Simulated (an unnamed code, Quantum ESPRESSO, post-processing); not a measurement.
# 1T-NbSSe, 1 layer in an electric field, part 5 of 5

How does 1T-NbSSe, 1 layer respond to a gate-like field without added charge?

Quantum ESPRESSO 7.5; plane-wave DFT, LDA, GBRV ultrasoft pseudopotentials; geometry and cross-check by the unnamed code with PAW datasets.

So far. Step 12 (Potential by pp.x): The slope in the vacuum is 0.300 eV/Å for an applied 0.30 V/Å, as it should be. Step 13 (Bands along a path: field 0.3 V/Å): Upper empty bands that drop with the field can be states of the vacuum, held by the sawtooth; they depend on the cell's width.

**14. Valence density**

The density shows how far the electrons spill into the vacuum.

f0.rho.in

```
&inputpp
  prefix = 'f0'
  outdir = './out'
  filplot = 'f0.rho.dat'
  plot_num = 0
/
```

Command:

```console
$ OMP_NUM_THREADS=1 mpirun -n 4 pp.x -in f0.rho.in > f0.rho.out
```

Numbers of over 12 decimals in the logs are rounded to 6 here.

The program printed:

```text
[banner, memory and clock lines left out]
Program POST-PROC v.7.5 starts

          URL

     ./out/f0.save/

     IMPORTANT: XC functional enforced from input :
     Exchange-correlation= PZ
                           (   1   1   0   0   0   0   0)
     Any further DFT definition will be discarded
     Please, verify this is what you really want

     negative rho (up, down):  2.901E-03 0.000E+00

     Adding external electric field

     Computed dipole along edir(3) :
        Dipole               -0.0416 Ry au,         -0.1058 Debye
        Dipole field         -0.0004 Ry au,

        Potential amp.        0.0275 Ry
        Total length         37.1223 bohr

     Calling punch_plot, plot_num =   0
     Writing data to file  f0.rho.dat
     Message from routine chdens:
     namelist plot not found or invalid, exiting
```

Read from the output:

```
electrons by integration : 25.00 e
```

Mean over planes. The valence density, planar mean by z:

z (Å), valence density, planar mean (e/Å³) and a bar:
```
      5.0      0.000 
      5.5      0.000 
      6.0      0.001 
      6.5      0.004 
      7.0      0.019 #
      7.5      0.081 ###
      8.0      0.248 ########
      8.5      0.337 ###########
      9.0      0.358 ############
      9.5      0.396 #############
     10.0      0.848 ############################
     10.5      0.910 ##############################
     11.0      0.558 ##################
     11.5      0.433 ##############
     12.0      0.372 ############
     12.5      0.232 ########
     13.0      0.062 ##
     13.5      0.013 
     14.0      0.002 
     14.5      0.000 
     15.0      0.000 
     15.5      0.000
```

Valence density in the ca plane at fractional y = 0.000, with atoms of Nb within 0.2 Å of it. It is the smooth field of the valence electrons, not physical close to the nuclei.

Values in e/Å³, 5 rows by 16 columns, each cell a mean:
```
0.0 0.0 0.0 0.0 0.0 0.0 0.0 0.2 2.1 2.6 0.2 0.0 0.0 0.0 0.0 0.0
0.0 0.0 0.0 0.0 0.0 0.0 0.1 0.3 0.4 0.4 0.3 0.1 0.0 0.0 0.0 0.0
0.0 0.0 0.0 0.0 0.0 0.0 0.2 0.4 0.2 0.2 0.4 0.1 0.0 0.0 0.0 0.0
0.0 0.0 0.0 0.0 0.0 0.0 0.1 0.3 0.7 0.8 0.3 0.1 0.0 0.0 0.0 0.0
0.0 0.0 0.0 0.0 0.0 0.0 0.0 0.2 2.5 3.0 0.2 0.0 0.0 0.0 0.0 0.0
```
Columns run along c (16.0 Å, from fractional 0.07 to 0.85 of the cell), rows up along a (3.4 Å). Atoms in or near the plane, at fractional coordinates: Nb at (0.51, 0.00).

The density integrates to 25.000 electrons, as the 25 of the input ask.

**15. Density by pp.x**

f2.rho.in

```
&inputpp
  prefix = 'f2'
  outdir = './out'
  filplot = 'f2.rho.dat'
  plot_num = 0
/
```

Command:

```console
$ OMP_NUM_THREADS=1 mpirun -n 4 pp.x -in f2.rho.in > f2.rho.out
```

**16. Charge moved by a field of 0.2 V/Å**

This step gave:

```
largest charge moved across a plane : 0.001121 e/Å²
dipole step                         : -1.052 eV
```

The planar mean by z:

```tsv
z (Å)	planar mean (e/Å³)
2	1.3e-8
3	1.1e-7
4	9.4e-7
5	8.5e-6
6	7.5e-5
7	4.4e-4
8	4.8e-4
9	1.5e-4
10	-1.3e-4
11	5.3e-5
12	-1.9e-4
13	-6.6e-4
14	-1.3e-4
15	-1.2e-5
16	-1.1e-6
17	-9.6e-8
18	-1.0e-8
```

The running integral, electrons below z by z:

```tsv
z (Å)	running integral, electrons below z (e/Å²)
3	5.6e-8
4	4.9e-7
5	4.4e-6
6	3.9e-5
7	2.8e-4
8	8.9e-4
9	0.00109
10	0.00103
11	0.00108
12	9.7e-4
13	3.8e-4
14	4.8e-5
15	4.4e-6
16	3.8e-7
17	3.4e-8
```

**17. Polarisability from the dipole between 0 and 0.1 V/A**

This step gave:

- change of slope in the vacuum: 0.10000 eV/Å
- polarisability a cell: 4.284 Å³
- sheet polarisability 4πα/A: 5.259 Å

Table of change of the potential energy, second field less first by z:

```tsv
z (Å)	change of the potential energy, second field less first (eV)
0.0	-0.371
0.5	-0.702
1.0	-0.652
1.5	-0.602
2.0	-0.552
2.5	-0.502
3.0	-0.452
3.5	-0.402
4.0	-0.352
4.5	-0.302
5.0	-0.252
5.5	-0.202
6.0	-0.153
6.5	-0.106
7.0	-0.0630
7.5	-0.0302
8.0	-0.0125
8.5	-0.00545
9.0	-0.00287
9.5	-0.00310
10.0	-0.00173
10.5	0.00199
11.0	0.00420
11.5	0.00567
12.0	0.00975
12.5	0.0190
13.0	0.0422
13.5	0.0797
14.0	0.125
14.5	0.173
15.0	0.223
15.5	0.273
16.0	0.323
16.5	0.373
17.0	0.423
17.5	0.473
18.0	0.523
18.5	0.573
19.0	0.623
19.5	0.673
20.0	0.442
```

**18. Dipole against field**

Table of dipole along the normal, dipole moment by applied field:

```tsv
applied field (V/Å)	dipole along the normal, dipole moment (e·Å)
0.000	-0.0220
0.100	0.00772
0.200	0.0375
0.300	0.0673
```

**19. Cross-check with the unnamed code: field 0.1 V/Å**

As a check, the same structure is run in the unnamed code.

Level of this step: plane-wave DFT, PBE, unnamed-code PAW (unnamed code).

input.yaml

```yaml
crystal:
  lattice:
    - [3.438121689, 0.0, 0.0]
    - [-1.7190608445, 2.977500724, 0.0]
    - [0.0, 0.0, 20.4627737684]
  atoms:
    - { symbol: Se, position: [0.6666666667, 0.3333333333, 0.4219522563] }
    - { symbol: Nb, position: [0.0, 0.0, 0.5053260778] }
    - { symbol: S, position: [0.3333333333, 0.6666666667, 0.5782700901] }
kpoints:
  mp_grid: { grid: [12, 12, 1] }
hamiltonian:
  xc: pbe
scf:
  occupations: { method: fermi_dirac, width: 0.054 }
  convergence: { dr2_threshold: 1.0e-09 }
efield:
  axis: 3
  dipole_correction: true
  ramp_position: 0.97
  ramp_width: 0.04
  amplitude: 0.1
output:
  write_potential: true
  write_density: true
  volumetric_format: npy
```

Command:

```console
$ dft run input.yaml --threads 4 --pin off --max-ram 8192MiB --backend cpu --events-out ev --progress --plain --runs-dir out
```

The program printed:

```text
[...]
Crystal: 3 atoms, lattice volume = 209.478 Å³
Basis set: ecut = 420 eV, 4077 PW (Γ)
Bands: 22, of which v1, the nominal top of the filled ones, is band 18 counted from 1 (17 counted from 0)
Symmetry: 6 space group operations
[...]
k-points: 19 of 144 (time reversal used)
[...]
SCF iter   1: F=—  HF=-10927.842165 eV  |F-HF|=—  |Δ(HF+E_count)|=         —  Δρ=4.18e-2  dr2=6.81e0  ethr=3.10e-3  p=0.031 e·Å  D=2.67e-2 V/Å  ΔV_dip=-0.55 eV  dr2_dipole=4.97e-3  V_vac-E_F(+/−)=5.87/4.55 eV  ⟨swp⟩=9.3  Hψ=2346  notcnv=0
[...]
SCF iter  10: F=-10926.206073 eV  HF=-10926.206073 eV  |F-HF|=9.84e-10  |Δ(HF+E_count)|=   9.68e-9  Δρ=4.63e-7  dr2=2.22e-10  ethr=2.86e-12  p=0.005 e·Å  D=4.51e-3 V/Å  ΔV_dip=-0.09 eV  dr2_dipole=4.64e-15  V_vac-E_F(+/−)=5.92/4.15 eV  ⟨swp⟩=3.1  Hψ=1612  notcnv=0
SCF 1 converged in 10 iterations: F = -10926.206073 eV  dr2 = 2.22e-10
[...]
WARN: The output density's exchange-correlation potential varies sharply where the density is thin. Do not read a vacuum level from v_tot or v_xc, or from such a field of the output density. On a cell that repeats whose density bears no net charge and no dipole along the vacuum's axis use v_es (v_loc + v_h of the components); under efield.dipole_correction with no amplitude use v_es + v_field, which holds any externa [...]
SCF converged after 10 iterations
Free energy (F): -10926.206073 eV
[...]
Internal energy: -10926.187511 eV  (E = F + TS)
E sigma→0 (E₀):  -10926.196792 eV
Entropy (-TS):   -0.018562 eV (-6.187 meV/atom)
Fermi energy:    -0.398024 eV
Dipole field:    D = 0.004505 V/Å  (p = 0.005216 e·Å, saw-weighted, corrected)
Work function:   not extracted (applied field tilts the vacuum); planar V_es + V_field profile in the machine report
[...]
--- Band table (eV; the first three rows and the last of 19) ---
  k-point 0: bands = [... 14 lower, -2.7376, -0.5220, -0.5220, -0.4150, -0.4150, -0.1036, 3.2829, 3.2829]
  k-point 1: bands = [... 14 lower, -2.4690, -1.4375, -1.0881, -0.3058, 0.1571, 0.2671, 2.9013, 3.2317]
  k-point 2: bands = [... 14 lower, -2.7337, -2.1262, -1.5774, -0.4949, 0.6320, 0.6576, 2.4750, 3.1722]
  k-point 18: bands = [... 14 lower, -3.6266, -3.5825, -3.4388, 0.8361, 0.8702, 0.9011, 3.2356, 3.4307]
```

It took 2.2 s on 4 threads; peak memory 0.53 GiB.

This step gave:

| Property | Result |
| --- | --- |
| free energy | -10926.2061 eV |
| energy at zero smearing | -10926.1968 eV |
| smearing term TS | 0.01856 eV |
| Fermi energy | -0.3980 eV |
| dipole along the normal | 0.005216 e·Å |

At 0.1 V/Å the unnamed code's dipole is 0.0052 e Å against 0.0077 from pw.x, under another functional.

**20. The same in the unnamed code: field -0.1 V/Å**

input.yaml is the input of step 19 with these lines changed:

```diff
@@ -21,3 +21,3 @@
   ramp_width: 0.04
-  amplitude: 0.1
+  amplitude: -0.1
 output:
```

The program printed:

```text
[...]
Crystal: 3 atoms, lattice volume = 209.478 Å³
Basis set: ecut = 420 eV, 4077 PW (Γ)
Bands: 22, of which v1, the nominal top of the filled ones, is band 18 counted from 1 (17 counted from 0)
Symmetry: 6 space group operations
[...]
k-points: 19 of 144 (time reversal used)
[...]
--- Band table (eV; the first three rows and the last of 19) ---
  k-point 0: bands = [... 14 lower, -2.7480, -0.5409, -0.5409, -0.4338, -0.4338, -0.1315, 3.2630, 3.2630]
  k-point 1: bands = [... 14 lower, -2.4811, -1.4550, -1.1063, -0.3288, 0.1380, 0.2435, 2.8844, 3.2117]
  k-point 2: bands = [... 14 lower, -2.7527, -2.1364, -1.5946, -0.5188, 0.6126, 0.6385, 2.4533, 3.1519]
  k-point 18: bands = [... 14 lower, -3.6691, -3.5810, -3.4600, 0.8163, 0.8524, 0.8849, 3.2208, 3.4039]
[key lines of the parts left out:]
SCF converged after 10 iterations
Free energy (F): -10926.210967 eV
Fermi energy:    -0.420079 eV
Dipole field:    D = -0.046773 V/Å  (p = -0.054147 e·Å, saw-weighted, corrected)
```

It took 2.1 s on 4 threads; peak memory 0.56 GiB; 7.5 s of CPU time.

This step gave:

```
free energy             : -10926.2110 eV
energy at zero smearing : -10926.2018 eV
smearing term TS        : 0.01842 eV
Fermi energy            : -0.4201 eV
dipole along the normal : -0.05415 e·Å
```

**21. Dipole against field, the unnamed code**

Table of dipole along the normal, dipole moment by applied field:

```tsv
applied field (V/Å)	dipole along the normal, dipole moment (e·Å)
-0.1000	-0.0541
0.0000	-0.0245
0.1000	0.00522
```

**22. SCF with pw.x, with K_POINTS = [8, 8, 1] and conv_thr = 1e-05**

A sensitivity test on the input.

Level of this step: plane-wave DFT, LDA, GBRV ultrasoft pseudopotentials (Quantum ESPRESSO 7.5).

f1.w0.in

```
&control
  prefix = 'f1.w0'
  outdir = './out'
  pseudo_dir = './pseudo'
  calculation = 'scf'
  tprnfor = .true.
  tefield = .true.
  dipfield = .true.
/
&system
  ibrav = 0
  nat = 3
  ntyp = 3
  ecutwfc = 40
  ecutrho = 200
  occupations = 'smearing'
  smearing = 'fd'
  degauss = 0.004
  edir = 3
  emaxpos = 0.97
  eopreg = 0.04
  eamp = 0.00194469
/
&electrons
  conv_thr = 1e-05
  mixing_beta = 0.4
  electron_maxstep = 120
  mixing_mode = 'plain'
/
ATOMIC_SPECIES
  Se  78.9710  se_lda_v1.uspp.F.UPF
  Nb  92.9064  nb_lda_v1.uspp.F.UPF
  S   32.0600  s_lda_v1.4.uspp.F.UPF
CELL_PARAMETERS angstrom
  3.43812168898801 0.00000000000000 0.00000000000000
  -1.71906084449401 2.97750072396588 -0.00000000000000
  0.00000000000000 0.00000000000000 20.46277376840000
ATOMIC_POSITIONS crystal
  Se  0.666666666667 0.333333333333 0.421952256277
  Nb  -0.000000000000 0.000000000000 0.505326077784
  S   0.333333333333 0.666666666667 0.578270090139
K_POINTS automatic
  8 8 1 0 0 0
```

Command:

```console
$ OMP_NUM_THREADS=1 mpirun -n 4 pw.x -nk 4 -in f1.w0.in > f1.w0.out
```

The program printed:

```text
[banner, memory and clock lines left out]
Program PWSCF v.7.5 starts
[citation notice left out]

[...]
bravais-lattice index     =            0
     lattice parameter (alat)  =       6.4971  a.u.
     unit-cell volume          =    1413.6250 (a.u.)^3
     number of atoms/cell      =            3
     number of atomic types    =            3
     number of electrons       =        25.00
     number of Kohn-Sham states=           17
     kinetic-energy cutoff     =      40.0000  Ry
     charge density cutoff     =     200.0000  Ry
     scf convergence threshold =      1.0E-05
     mixing beta               =       0.4000
     number of iterations used =            8  plain     mixing
     Exchange-correlation=  SLA  PZ   NOGX NOGC
                           (   1   1   0   0   0   0   0)

[...]
PseudoPot. # 1 for Se read from file:
     ./pseudo/se_lda_v1.uspp.F.UPF
     Pseudo is Ultrasoft + core correction, Zval =  6.0
     Generated by new atomic code, or converted to UPF format
     Using radial grid of  877 points,  6 beta functions with:
                l(1) =   0
                l(2) =   0
                l(3) =   1
                l(4) =   1
                l(5) =   2
                l(6) =   2
     Q(r) pseudized with  8 coefficients,  rinner =    1.300   1.300   1.300
                                                       1.300   1.300

     PseudoPot. # 2 for Nb read from file:
     ./pseudo/nb_lda_v1.uspp.F.UPF
     Pseudo is Ultrasoft + core correction, Zval = 13.0
     Generated by new atomic code, or converted to UPF format
     Using radial grid of  887 points,  6 beta functions with:
                l(1) =   0
                l(2) =   0
                l(3) =   1
                l(4) =   1
                l(5) =   2
                l(6) =   2
     Q(r) pseudized with  6 coefficients,  rinner =    1.000   1.000   1.000
                                                       1.000   1.000

     PseudoPot. # 3 for S  read from file:
     ./pseudo/s_lda_v1.4.uspp.F.UPF
     Pseudo is Ultrasoft + core correction, Zval =  6.0
     Generated by new atomic code, or converted to UPF format
     Using radial grid of  907 points,  6 beta functions with:
                l(1) =   0
                l(2) =   0
                l(3) =   1
                l(4) =   1
                l(5) =   2
                l(6) =   2
     Q(r) pseudized with  8 coefficients,  rinner =    1.300   1.300   1.300
                                                       1.300   1.300

     atomic species   valence    mass     pseudopotential
     Se                6.00    78.97100     Se( 1.00)
     Nb               13.00    92.90640     Nb( 1.00)
     S                 6.00    32.06000     S ( 1.00)

     No symmetry found

[...]
number of k points=    34  Fermi-Dirac smearing, width (Ry)=  0.0040
[...]
Dense  grid:    67717 G-vectors     FFT dimensions: (  30,  30, 180)

     Smooth grid:    48185 G-vectors     FFT dimensions: (  27,  27, 160)

     Initial potential from superposition of free atoms

     starting charge      24.9977, renormalised to      25.0000

     negative rho (up, down):  2.701E-03 0.000E+00

     Adding external electric field

     Computed dipole along edir(3) :
        Dipole                0.0001 Ry au,          0.0003 Debye
        Dipole field          0.0000 Ry au,

        E field amplitude [Ha a.u.]:  1.9447E-03
        Potential amp.        0.1443 Ry
        Total length         37.1223 bohr

     Starting wfcs are   21 randomized atomic wfcs

     Self-consistent Calculation

     iteration #  1     ecut=    40.00 Ry     beta= 0.40
     Davidson diagonalization with overlap
     ethr =  1.00E-02,  avg # of iterations =  2.2

     negative rho (up, down):  2.682E-03 0.000E+00

     Adding external electric field

     Computed dipole along edir(3) :
        Dipole                0.1031 Ry au,          0.2619 Debye
        Dipole field          0.0009 Ry au,

        E field amplitude [Ha a.u.]:  1.9447E-03
        Potential amp.        0.0764 Ry
        Total length         37.1223 bohr

     total energy              =    -185.40814701 Ry
     estimated scf accuracy    <       0.47379417 Ry

     iteration #  2     ecut=    40.00 Ry     beta= 0.40
[...]
negative rho (up, down):  2.813E-03 0.000E+00

[...]
Dipole               -0.1704 Ry au,         -0.4331 Debye
[...]
E field amplitude [Ha a.u.]:  1.9447E-03
[...]
total energy              =    -185.42224000 Ry
     estimated scf accuracy    <       0.99645394 Ry

     iteration #  3     ecut=    40.00 Ry     beta= 0.40
[...]
negative rho (up, down):  2.824E-03 0.000E+00

[...]
Dipole                0.0909 Ry au,          0.2311 Debye
[...]
E field amplitude [Ha a.u.]:  1.9447E-03
[...]
total energy              =    -185.54607831 Ry
     estimated scf accuracy    <       0.17248049 Ry

     iteration #  4     ecut=    40.00 Ry     beta= 0.40
[...]
negative rho (up, down):  2.870E-03 0.000E+00

[...]
Dipole                0.0226 Ry au,          0.0575 Debye
[...]
E field amplitude [Ha a.u.]:  1.9447E-03
[...]
total energy              =    -185.56205147 Ry
     estimated scf accuracy    <       0.03739174 Ry

     iteration #  5     ecut=    40.00 Ry     beta= 0.40
[...]
negative rho (up, down):  2.888E-03 0.000E+00

[...]
Dipole                0.0079 Ry au,          0.0200 Debye
[...]
E field amplitude [Ha a.u.]:  1.9447E-03
[...]
total energy              =    -185.56605652 Ry
     estimated scf accuracy    <       0.00145836 Ry

     iteration #  6     ecut=    40.00 Ry     beta= 0.40
[...]
negative rho (up, down):  2.901E-03 0.000E+00

[...]
Dipole                0.0199 Ry au,          0.0507 Debye
[...]
E field amplitude [Ha a.u.]:  1.9447E-03
[...]
total energy              =    -185.56639749 Ry
     estimated scf accuracy    <       0.00081307 Ry

     iteration #  7     ecut=    40.00 Ry     beta= 0.40
[...]
negative rho (up, down):  2.903E-03 0.000E+00

[...]
Dipole                0.0190 Ry au,          0.0483 Debye
[...]
E field amplitude [Ha a.u.]:  1.9447E-03
[...]
total energy              =    -185.56651495 Ry
     estimated scf accuracy    <       0.00019734 Ry

     iteration #  8     ecut=    40.00 Ry     beta= 0.40
[...]
negative rho (up, down):  2.905E-03 0.000E+00

[...]
Dipole                0.0115 Ry au,          0.0292 Debye
[...]
E field amplitude [Ha a.u.]:  1.9447E-03
[...]
End of self-consistent calculation

          k = 0.0000 0.0000 0.0000 (  6125 PWs)   bands (ev):

   -56.4825 -32.5737 -32.5121 -32.5120 -14.9872 -13.8895  -6.3228  -4.2335
    -4.2335  -3.2302  -1.0037  -1.0037  -0.9413  -0.9413  -0.6370   2.7878
     2.7878

          k = 0.0000 0.1443 0.0000 (  6083 PWs)   bands (ev):

   -56.4790 -32.5652 -32.5534 -32.5214 -14.8007 -13.8433  -6.0691  -4.8126
    -4.1463  -2.8238  -2.4990  -1.8569  -0.9079  -0.0795  -0.0591   2.1103
     2.6969

[...]
the Fermi energy is    -0.9602 ev

!    total energy              =    -185.56654011 Ry
     estimated scf accuracy    <       0.00000472 Ry
     smearing contrib. (-TS)   =      -0.00259671 Ry
     internal energy E=F+TS    =    -185.56394340 Ry

     The total energy is F=E-TS. E is the sum of the following terms:
     one-electron contribution =    -897.50560255 Ry
     hartree contribution      =     449.01335617 Ry
     xc contribution           =     -55.95504486 Ry
     ewald contribution        =     318.88339142 Ry
     electric field correction =      -0.00004357 Ry

     convergence has been achieved in   8 iterations

     negative rho (up, down):  2.905E-03 0.000E+00

     Forces acting on atoms (cartesian axes, Ry/au):

     atom    1 type  1   force =    -0.00000856   -0.00000254    0.01957935
     atom    2 type  2   force =     0.00000286   -0.00000122    0.00487571
     atom    3 type  3   force =     0.00000570    0.00000376   -0.02445506

     Total force =     0.031704     Total SCF correction =     0.011278
     SCF correction compared to forces is large: reduce conv_thr to get better values

[...]
```

The changed values were drawn from a wide range, not chosen for quality; the comparison shows what they did here together.

Beside the run it was changed from:

```tsv
quantity	this run	unchanged run	difference
dipole along the normal (e·Å)	0.006079	0.007724	-0.0016
free energy (eV)	-2524.761	-2524.788	0.026
SCF iterations	8	9
```

The free energy moves by +8.7 meV an atom.

This run starts from superposed atoms, the unchanged one from a saved density, so their iteration counts don't compare.

The physical values in this table move by up to 21 %.

**23. By hand**

α = Δp/E = (0.00772 − (-0.02203)) e Å / 0.1 V/Å = 0.2975 e Å²/V; times e/(4πε₀) = 14.40 V Å this is 4.284 Å³. With A = 10.237 Å², 4πα/A = 5.259 Å.

**24. Summary of results**

```json
{"polarisability along the normal, a cell": "4.28 Å³", "sheet polarisability 4πα/A": "5.26 Å", "dipole without a field": "-0.022 e·Å"}
```

What this shows: The sheet answers a field with a polarisability of 4.28 Å³ a cell, or 4πα/A = 5.26 Å (LDA, GBRV ultrasoft). In pw.x the dipole follows the field linearly over the range tried. A perfect conductor 5.26 Å thick would screen alike; the outer atoms lie 3.20 Å apart. At 0.1 V/Å the sheet takes 0.526 eV off the potential drop. Quantum ESPRESSO and the unnamed code give 4.284 and 4.274 Å³ for the polarisability (pw.x from 0 and 0.1 V/Å, the unnamed code from ±0.1 V/Å, under PBE), which agree. The ions stay at their zero-field places, so this is the electrons' response alone. Without a field the sheet has no gap. Spin-orbit coupling is left out; depending on the atoms that carry the levels of interest, it can split and shift them by tens to hundreds of meV. The runs have no spin polarisation although the electron count is odd.

[Logs are printed without paths, hosts, clocks, repeated set-up lines and the standing remarks that a program may print on its own settings, such as how far it seeks lower states.]

[Hosts, paths, dates, database ids (printed as entryN), source tags and the programs' standing remarks are cut or masked in the printed files.]

[Maps of the electrostatic potential energy from the unnamed code leave out the sawtooth potential of an applied field or a dipole correction, so their vacuum need not be flat; planar profiles and work functions include it.]
